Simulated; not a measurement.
Computed results, one entry a study.

```
AsC, from a guessed structure to a relaxed one
1.0
     0.00000    3.58842    3.11292
     1.55969    0.00000    3.11292
     1.55969    3.58842    0.00000
As C
1 1
Direct
  0.67559 0.67559 0.32441
  0.99821 0.99821 0.00179
# method: DFT, PBE, plane-wave PAW, files of the set soft_1, scalar-relativistic, no spin, cell and ions relaxed at zero pressure; PAW set soft_1
# program: unnamed code
# settings: cutoff 420 eV, 10×10×10 k-mesh, Fermi-Dirac occupations, smearing width 0.05 eV, PAW set soft 1
# cost: 1 run, 21 s in all on 4 threads of AMD EPYC 7B13 (Zen 3), shared host (the runs of this entry)
# space group, relaxed: Fmm2
# conventional cell: a = 3.119, b = 7.177, c = 6.226 Å; α = 90.0°, β = 90.0°, γ = 90.0°
# volume per atom: 17.42 Å³ (guess 17.58)
```

[Logs are printed without paths, hosts, clocks, repeated set-up lines and the standing remarks that a program may print on its own settings, such as how far it seeks lower states.]

[Hosts, paths, dates, database ids (printed as entryN), source tags and the programs' standing remarks are cut or masked in the printed files.]
